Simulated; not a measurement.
**BeSe (model cell, started as wurtzite): relaxing the cell for a phonon run**

Aim: bring BeSe (model cell, started as wurtzite) to small forces and stress, as phonons need.

Calculated with an electronic-structure code; DFT PBEsol, scalar-relativistic, plane waves, PAW.

This is a report of a sequence of runs, with most program output left out.

The structure was built from a prototype and need not be the compound's stable phase.

**1. The starting structure**

It takes space group P6_3mc (No. 186, hexagonal). The conventional cell has a = 3.730 Å, b = 3.730 Å, c = 6.091 Å, α = 90.00°, β = 90.00°, γ = 120.00°. Be has 4 Se at 2.28 Å nearest. Nearest to Se lie 4 Be at 2.28 Å. Farther neighbours and most contacts between anions are not listed.

As a file:

```cif
data_structure
_symmetry_space_group_name_H-M 'P6_3mc'
_symmetry_Int_Tables_number 186
_cell_length_a 3.7301
_cell_length_b 3.7301
_cell_length_c 6.0912
_cell_angle_alpha 90.000
_cell_angle_beta 90.000
_cell_angle_gamma 120.000
_cell_volume 73.40
loop_
_atom_site_label
_atom_site_type_symbol
_atom_site_symmetry_multiplicity
_atom_site_Wyckoff_symbol
_atom_site_fract_x
_atom_site_fract_y
_atom_site_fract_z
_atom_site_occupancy
Be1 Be 2 b 0.33333 0.66667 0.00000 1
Se1 Se 2 b 0.33333 0.66667 0.37500 1
```

**2. Probe on a coarse mesh**

A quick single point on a coarse mesh tells whether the cell has a gap and how far it is from rest, which sets the k mesh and smearing that follow.

File input.yaml:

```yaml
crystal:
  lattice:
    - [3.73008, 0.0, 0.0]
    - [-1.86504, 3.23035, 0.0]
    - [0.0, 0.0, 6.09123]
  atoms:
    - { symbol: Be, position: [0.333333, 0.666667, 0.0] }
    - { symbol: Be, position: [0.666667, 0.333333, 0.5] }
    - { symbol: Se, position: [0.333333, 0.666667, 0.375] }
    - { symbol: Se, position: [0.666667, 0.333333, 0.875] }
kpoints:
  mp_grid: { grid: [6, 6, 4] }
hamiltonian:
  xc: pbesol
scf:
  occupations: { method: gaussian, width: 0.1 }
output:
  forces: true
  stress: true
  eigenvalues: true
```

Command:

```
> dft run input.yaml --threads 4 --pin off --max-ram 7168MiB --backend cpu --events-out ev --progress --plain --runs-dir out
```

It took 0.79 s on 4 threads of Arm Neoverse V2, shared host; peak memory 0.36 GiB; 2.6 s of CPU time.

Numbers from this step:

* pressure: -5.601 GPa
* gap on the k-mesh: 3.317 eV
* volume per atom: 18.35 Å³
* direct gap on mesh: 3.655 eV

The coarse mesh shows a gap of 3.32 eV and a pressure of -5.6 GPa.

**3. Bringing the structure to rest**

Harmonic phonons are second derivatives at a point where the forces vanish, and they are wanted at zero stress, so atoms and cell are relaxed first.

input.yaml, the sections that differ from step 2:

```yaml
scf:
  occupations: { method: gaussian, width: 0.02 }
output:
  forces: true
  stress: true
  eigenvalues: true
  write_density: true
  write_potential: true
  elf: true
  volumetric_format: npy
relax:
  adjacent_minimum: "off"
  f_tol: 0.005
  max_steps: 80
  cell: { stress_tol: 0.05 }
# crystal, kpoints, hamiltonian: as in step 2
```

Run time: 4.3 s. Hardware: 4 threads; peak memory 0.41 GiB.

The steps of the relaxation:

| step | energy less that of the first step (eV) | largest force component (eV/Å) | pressure (GPa) | volume (Å³) |
| --- | --- | --- | --- | --- |
| 1 | 0.0000 | 0.0025 | -5.60 | 73.40 |
| 2 | -0.1106 | 0.0361 | -0.50 | 67.96 |
| 3 | -0.1115 | 0.0063 | 0.10 | 67.45 |
| 4 | -0.1117 | 0.0021 | 0.01 | 67.52 |
| 5* | -0.1112 | 0.0021 | 0.01 | 67.52 |

Relaxation steps marked * repeat the geometry before them on a plane-wave basis chosen anew for their cell, so energy and pressure can jump there.

Forces are held to the 12 operations that the run works with; a distortion that breaks them can't arise in this run.

| conventional cell, symmetrised | before | after | change |
| --- | --- | --- | --- |
| a (Å) | 3.730 | 3.616 | -3.1 % |
| b (Å) | 3.730 | 3.616 | -3.1 % |
| c (Å) | 6.091 | 5.962 | -2.1 % |
| volume (Å³/atom) | 18.35 | 16.88 | -8.0 % |

The relaxed structure:

```xyz
4
Lattice="3.6162 0.0000 0.0000 -1.8081 3.1317 0.0000 0.0000 0.0000 5.9621" Properties=species:S:1:pos:R:3 pbc="T T T"
Be    0.0000    2.0878    0.0035
Be    1.8081    1.0439    2.9846
Se    0.0000    2.0878    2.2323
Se    1.8081    1.0439    5.2133
```

Numbers from this step:

- pressure: 0.009140 GPa
- gap on the k-mesh: 3.090 eV
- volume per atom: 16.88 Å³
- direct gap on mesh: 3.969 eV

ELF in the ac plane at fractional y = 0.333, with atoms of Be and Se within 0.2 Å of it. It is the smooth field of the valence electrons, not physical close to the nuclei.

Ten even steps from '0' (0.00) to '9' (0.88), each cell a mean:
```
85347898766899
85347898523789
75236887312688
63125887533688
52114788777887
41013688999987
20001478999985
10001257999863
11111235677542
33333332111223
66666642000035
87777763000157
88888874100368
88888875211478
77777764212357
77777653211246
56666431100124
45554310000012
23432100000001
12221111111111
21112234555443
42123577777776
64235788888888
```
Columns run along a (3.6 Å), rows up along c (6.0 Å). Atoms in or near the plane, at fractional coordinates: Be at (0.67, 0.50), Se at (0.67, 0.87).

Electrostatic potential energy in the ac plane at fractional y = 0.333, with atoms of Be and Se within 0.2 Å of it. With pseudopotentials it is smooth inside the atoms' cores, unlike the true potential.

Values in eV, 23 rows by 14 columns, each cell a mean:
```
  7   7   7   7   7   5  -4 -12 -10  -7  -8 -12  -8   2
  7   8   8   8   7   3  -9 -11  -3   0  -1  -8 -11  -2
  7   9   9   9   8   2 -10  -9  -1   2   1  -6 -12  -3
  8  10  10  10   9   4  -9 -11  -3   0  -1  -8 -11  -1
  9  10  11  11  10   6  -3 -11 -10  -7  -8 -12  -7   3
 10  11  11  11  10   9   4  -4 -10 -12 -11  -7   1   7
 11  11  11  11  11  10   8   5   1  -1   0   4   7   9
 11  11  11  11  11  10   8   6   4   3   3   5   8   9
 10  11  11  11  11   9   7   3  -3  -7  -5   1   6   8
  9  10  10  10  10   8   4  -4 -18 -22 -21 -10   2   7
  8   9   9   9   9   7   1 -13 -23 -24 -24 -20  -3   5
  7   8   7   7   7   6   1 -14 -23 -24 -24 -20  -4   5
  7   5   4   5   6   6   3  -7 -21 -24 -24 -13   0   5
  6   3   2   2   4   6   6   2  -5 -10  -8   0   5   7
  6   4   2   2   5   7   8   7   5   3   4   6   7   8
  7   5   4   4   6   8   9   9   8   8   8   9   9   9
  9   8   7   7   8  10  10  10  10  10  10  10  10  10
 10  10   9   9  10  10  11  11  11  11  11  11  11  11
 11  10  10  10  10  11  11  11  11  11  11  11  11  11
 10  10  10  10  10  11  11  11  11  11  11  11  11  11
  9   9   8   9   9  10  10   9   8   8   8   9  10  10
  9   8   7   8   8   9   8   6   2   0   1   5   7   9
  8   7   7   7   8   7   4  -3 -10 -12 -11  -6   2   7
```
Columns run along a (3.6 Å; values clipped at the 3rd and 97th percentile), rows up along c (6.0 Å). Atoms in or near the plane, at fractional coordinates: Be at (0.67, 0.50), Se at (0.67, 0.87).

Valence density in the ac plane at fractional y = 0.333, with atoms of Be and Se within 0.2 Å of it. It is the smooth field of the valence electrons, not physical close to the nuclei.

Values in e/Å³, 23 rows by 14 columns, each cell a mean:
```
 0  0  0  0  0  0  1  1  4  6  5  2  1  1
 0  0  0  0  0  0  1  3 12 21 17  5  1  1
 0  0  0  0  0  0  1  4 18 36 27  8  2  1
 0  0  0  0  0  0  1  3 11 21 16  5  1  1
 0  0  0  0  0  0  1  1  3  5  4  2  1  0
 0  0  0  0  0  0  0  1  1  1  1  1  0  0
 0  0  0  0  0  0  0  0  1  1  1  0  0  0
 0  0  0  0  0  0  0  0  0  0  0  0  0  0
 0  0  0  0  0  0  0  0  0  0  0  0  0  0
 0  0  0  0  0  0  0  0  0  0  0  0  0  0
 0  0  0  0  0  0  0  0  0  0  0  0  0  0
 0  0  0  0  0  0  0  0  0  0  0  0  0  0
 0  0  0  0  0  0  0  0  0  0  0  0  0  0
 0  0  0  0  0  0  0  0  0  0  0  0  0  0
 0  0  0  0  0  0  0  0  0  0  0  0  0  0
 0  0  0  0  0  0  0  0  0  0  0  0  0  0
 0  0  0  0  0  0  0  0  0  0  0  0  0  0
 0  0  0  0  0  0  0  0  0  0  0  0  0  0
 0  0  0  0  0  0  0  0  0  0  0  0  0  0
 0  0  0  0  0  0  0  0  0  0  0  0  0  0
 0  0  0  0  0  0  0  0  0  0  0  0  0  0
 0  0  0  0  0  0  0  0  0  0  0  0  0  0
 0  0  0  0  0  0  0  1  1  1  1  1  0  0
```
Columns run along a (3.6 Å), rows up along c (6.0 Å). Atoms in or near the plane, at fractional coordinates: Be at (0.67, 0.50), Se at (0.67, 0.87).

In this step the volume went from 18.35 to 16.88 Å³/atom.

**4. Relaxation**

The relaxation is repeated from its end on the same settings, as a check that it has come to rest.

input.yaml, the sections that differ from step 3:

```yaml
crystal:
  lattice:
    - [3.6162243439, 0.0, 0.0]
    - [-1.808112172, 3.1317421476, 0.0]
    - [0.0, 0.0, 5.9621157571]
  atoms:
    - { symbol: Be, position: [0.3333333333, 0.6666666667, 0.0005879997] }
    - { symbol: Be, position: [0.6666666667, 0.3333333333, 0.5005879997] }
    - { symbol: Se, position: [0.3333333333, 0.6666666667, 0.3744120003] }
    - { symbol: Se, position: [0.6666666667, 0.3333333333, 0.8744120003] }
output:
  forces: true
  stress: true
  eigenvalues: true
# kpoints, hamiltonian, scf, relax: as in step 3
```

It took 1.6 s on 4 threads; peak memory 0.38 GiB; 5.4 s of CPU time.

Little changed from the start: no atom moved by 0.005 Å and no cell edge by 0.1 %.

This step gave:

```yaml
pressure: 0.009141 GPa
```

In this step the volume went from 16.88 to 16.88 Å³/atom.

**5. Tight relaxation**

Phonons need a cell at rest on their own settings, so the relaxation is repeated with tight tolerances on forces and stress on the k mesh and occupations of the first response run.

Edit input.yaml of step 4 so:

```diff
@@ -15,3 +15,3 @@
 scf:
-  occupations: { method: gaussian, width: 0.02 }
+  occupations: { method: fixed }
 output:
@@ -22,4 +22,4 @@
   adjacent_minimum: "off"
-  f_tol: 0.005
-  max_steps: 80
-  cell: { stress_tol: 0.05 }
+  f_tol: 0.001
+  max_steps: 60
+  cell: { stress_tol: 0.01 }
```

The job ended after 2.8 s (4 threads; peak memory 0.38 GiB).

Little changed from the start: no atom moved by 0.005 Å and no cell edge by 0.1 %.

A gap read on the k-mesh alone can miss the band edges.

This step gave:

```
pressure           : -0.001246 GPa
gap on the k-mesh  : 3.092 eV
direct gap on mesh : 3.968 eV
```

The largest force component left is 0.065 meV/Å and the pressure is -0.001 GPa, within the tolerances set. The cell now holds 16.88 Å³/atom.

**6. Outcome**

```yaml
space_group_after_relaxation_within_0p01_a: P6_3mc
lattice_constant_a: 3.616 Å
lattice_constant_b: 3.616 Å
lattice_constant_c: 5.962 Å
volume_per_atom: 16.9 Å³
gap_on_the_k_mesh: 3.09 eV
```

**Reading.** The largest force component left is 0.065 meV/Å and the pressure is -0.001 GPa, within the tolerances set. The cell now holds 16.88 Å³/atom. The relaxation keeps the symmetry of its start, so it says nothing on stability against lower symmetry. The starting cell was built on a prototype and not taken from a measurement, so the phase need not exist.

[Logs are printed without paths, hosts, clocks, repeated set-up lines and the standing remarks that a program may print on its own settings, such as how far it seeks lower states.]

[Hosts, paths, dates, database ids (printed as entryN), source tags and the programs' standing remarks are cut or masked in the printed files.]
